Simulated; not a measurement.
# CdSe/CdS: band offsets and transmission through a thin layer, part 5 of 5

Wanted: offsets, T(E) and decay with thickness for CdSe/CdS. The lead is CdSe zinc blende(001) and the layer set into it CdS zinc blende(001), on a common net of side 4.384 Å (+0.0 % and +4.4 % against typed lattice constants near PBE's). Layer spacings come from each crystal relaxed along the normal on that net, and the joins take bond lengths estimated from both crystals. The first steps treat the bulk crystals alone. A measured valence offset exists (0.42 eV, CdSe higher) and is compared at the end.

PBE DFT, plane waves, PAW files (the session's first sound run).

So far. Step 15 (T(E) with relaxed joins, stack CdSe 12 / CdS 10 …): At the listed wavevectors the lead's channels close after -0.30 eV and open again at +0.25 eV (grid energies). At +0.45 eV, 0.2 eV over the upper of these grid energies, the mean transmission is 0.83, and at -0.50 eV it is 0.90. In the worse lead the potential repeats within 1.1 meV, which the program lets pass. Step 16 (Band offsets on the relaxed joins): The valence offset is -0.15 eV.

### Step 17. A repeat with changed settings

This step: PBE DFT, plane waves, PAW files; ballistic transmission by layer matching, the first crystal as both leads; changed: output.transmission.e_range = [-5, 2], output.transmission.de = 0.1, output.transmission.temperature = 400.0.

System of this step: CdSe (12) / CdS (2). The cell holds 14 atoms: 7 Cd, 6 Se and 1 S. Cell: a = 4.384 Å, b = 4.384 Å, c = 21.546 Å, α = 84.2°, β = 84.2°, γ = 90.0°. Regions: 0: CdSe, 12 atoms (6 Cd and 6 Se); 1: CdS, 2 atoms (1 Cd and 1 S). The structure's axis is c.

This run repeats an earlier one, its twin (the barrier run, CdSe 12 / CdS 2), with three settings changed (output.transmission.e_range, output.transmission.de, output.transmission.temperature; files written aside). It is meant to test what the energy window and step decide and how the leads' temperature enters. Where the input is shown as a difference, that is against the step before, not the twin.

input.yaml reads:

```yaml
crystal:
  lattice:
    - [4.384, 0.0, 0.0]
    - [0.0, 4.384, 0.0]
    - [2.192, 2.192, 21.3222197147]
  atoms:
    - { symbol: Cd, position: [0.0, 0.0, 0.0] }
    - { symbol: Se, position: [0.4637157062, -0.0362842938, 0.0725685876] }
    - { symbol: Cd, position: [0.4274314124, 0.4274314124, 0.1451371753] }
    - { symbol: Se, position: [-0.1088528814, 0.3911471186, 0.2177057629] }
    - { symbol: Cd, position: [-0.1451371753, -0.1451371753, 0.2902743505] }
    - { symbol: Se, position: [0.3185785309, -0.1814214691, 0.3628429381] }
    - { symbol: Cd, position: [0.2822942371, 0.2822942371, 0.4354115258] }
    - { symbol: Se, position: [-0.2539900567, 0.2460099433, 0.5079801134] }
    - { symbol: Cd, position: [-0.2902743505, -0.2902743505, 0.580548701] }
    - { symbol: Se, position: [0.1734413557, -0.3265586443, 0.6531172887] }
    - { symbol: Cd, position: [0.1371570619, 0.1371570619, 0.7256858763] }
    - { symbol: Se, position: [-0.399127232, 0.100872768, 0.7982544639] }
    - { symbol: Cd, position: [-0.436559178, -0.436559178, 0.8731183559] }
    - { symbol: S, position: [0.0310836724, -0.4689163276, 0.9378326552] }
kpoints:
  mp_grid: { grid: [6, 6, 1] }
scf:
  occupations: { method: fermi_dirac, width: 0.02585 }
  max_iter: 120
hamiltonian:
  xc: pbe
output:
  eigenvalues: true
  transmission:
    leads: [[5, 7]]
    kpoints: [[0.0, 0.0]]
    e_range: [-5, 2]
    de: 0.1
    temperature: 400.0
  write_potential: true
  write_density: true
  volumetric_format: npy
```

Command:

```
$ dft run input.yaml --threads 4 --pin off --max-ram 10240MiB --backend cpu --events-out ev --progress --plain --runs-dir out
```

Numbers of over 12 decimals in the logs are rounded to 6 here.

Output:

```text
[...]
Crystal: 14 atoms, lattice volume = 409.801 Å³
Basis set: ecut = 420 eV, 8063 PW (Γ)
Bands: 146, of which v1, the nominal top of the filled ones, is band 121 counted from 1 (120 counted from 0)
Symmetry: 1 space group operations
k-points: 20 of 36 (time reversal used)
[...]
SCF iter   1: F=—  HF=-91506.539695 eV  |F-HF|=—  |Δ(HF+E_count)|=         —  Δρ=1.02e-3  dr2=9.94e-3  ethr=1.77e-3  ⟨swp⟩=6.0  Hψ=10186  notcnv=0  defer=13
[...]
SCF iter   7: F=-91506.542503 eV  HF=-91506.542503 eV  |F-HF|=4.19e-8  |Δ(HF+E_count)|=   8.01e-7  Δρ=3.94e-6  dr2=8.43e-8  ethr=4.13e-11  ⟨swp⟩=8.3  Hψ=11721  notcnv=0
SCF 1 converged in 7 iterations: F = -91506.542503 eV  dr2 = 8.43e-8
[...]
transmission: 4 of 27 steps passed
transmission: 12 of 27 steps passed
transmission: 20 of 27 steps passed
transmission: 27 of 27 steps passed
SCF converged after 7 iterations
Free energy (F): -91506.542503 eV
[...]
Internal energy: -91506.542501 eV  (E = F + TS)
E sigma→0 (E₀):  -91506.542502 eV
Entropy (-TS):   -0.000002 eV (-0.000 meV/atom)
Fermi energy:    6.908723 eV
[...]
--- Band table (eV; the first three rows and the last of 20) ---
  k-point 0: bands = [... 117 lower, 6.2960, 6.6214, 6.6230, 6.6341, 7.1603, 8.6874, 8.7048, 9.9221, ... 21 higher]
  k-point 1: bands = [... 117 lower, 6.2928, 6.3457, 6.3865, 6.5516, 8.2731, 8.7326, 8.9304, 9.9225, ... 21 higher]
  k-point 2: bands = [... 117 lower, 6.0803, 6.1247, 6.2135, 6.3302, 8.9627, 9.0815, 9.3496, 9.4195, ... 21 higher]
  k-point 19: bands = [... 117 lower, 4.9277, 4.9279, 4.9922, 5.0048, 9.8698, 10.1534, 10.1999, 10.4156, ... 21 higher]
--- Transmission ---
  basis      : 177 plane waves across, 27 finite elements along
  points     : 1, as listed
[...]
channels       : 0.000000e0 a spin
[...]
slowest decay  : 0.0408 /Å at (0.0000, 0.0000)
  junction   : crystal 0 to crystal 0, 9.21 to 27.44 Å
    transmission   : 0.000000e0 a spin
[...]
```

Run time: 47 s. Hardware: 4 threads of Arm Neoverse V1, shared host; peak memory 1.8 GiB.

Numbers from this step:

```yaml
free_energy: -91506.5425 eV
fermi_energy: 6.909 eV
potential_step_in_the_lower_lead: 6.1 meV
```

One spin. Table of transmission, mean over the listed wavevectors by energy, zero at the Fermi level:

```
energy (eV)  transmission, mean over the listed wavevectors
    -5.0000                                               0
    -4.8000                                               0
    -4.5000                                               0
    -4.3000                                               0
    -4.0000                                           0.779
    -3.8000                                           0.945
    -3.5000                                           0.982
    -3.3000                                           0.990
    -3.0000                                           0.995
    -2.8000                                           0.998
    -2.5000                                           0.999
    -2.3000                                           1.000
    -2.0000                                           1.000
    -1.8000                                            1.55
    -1.5000                                            2.07
    -1.3000                                            2.22
    -1.0000                                            2.34
    -0.8000                                            2.37
    -0.5000                                            2.30
    -0.3000                                            1.75
     0.0000                                               0
     0.2000                                               0
     0.5000                                           0.998
     0.7000                                           0.998
     1.0000                                           0.998
     1.2000                                           0.998
     1.5000                                           0.999
     1.7000                                           0.999
     2.0000                                           0.999
```

The mean transmission between -1.75 and +2.00 eV (each run's own grid, so a coarse step samples sharp features differently) is 1.34 against 1.35 in the twin: no change within 1 %.

### Step 18. Outcome

| Quantity | Value |
| --- | --- |
| valence-band offset (barrier less lead) | -0.239 eV |
| conduction-band offset (barrier less lead) | 0.0706 eV |
| valence-band offset, relaxed joins | -0.148 eV |
| conduction-band offset, relaxed joins | 0.161 eV |

On joins as laid the valence offset is -0.24 eV and the conduction offset +0.07 eV. The second crystal's gap straddles the lead's (type I), so it is a barrier for electrons and for holes. The offsets join the lowest edges, whatever their valley, so carriers of one wavevector can meet a higher barrier. On relaxed joins the offsets are -0.15 and +0.16 eV, of the same type. Experiment puts the valence edge of CdSe 0.42 eV above that of CdS (optical data on thin nanoplatelets, through their offsets to CdTe; On the Rational Design of Core/(Multi)-Crown Type-II Heteronanoplatelets, 2023). This run gives +0.15 eV, 0.27 eV under it. Strain and layer thickness needn't match the sample's. A semilocal functional narrows gaps, and that error enters the offsets. The transmission is the mean over the listed wavevectors alone, without spin-orbit coupling.

[Logs are printed without paths, hosts, clocks, repeated set-up lines and the standing remarks that a program may print on its own settings, such as how far it seeks lower states.]

[Hosts, paths, dates, database ids (printed as entryN), source tags and the programs' standing remarks are cut or masked in the printed files.]
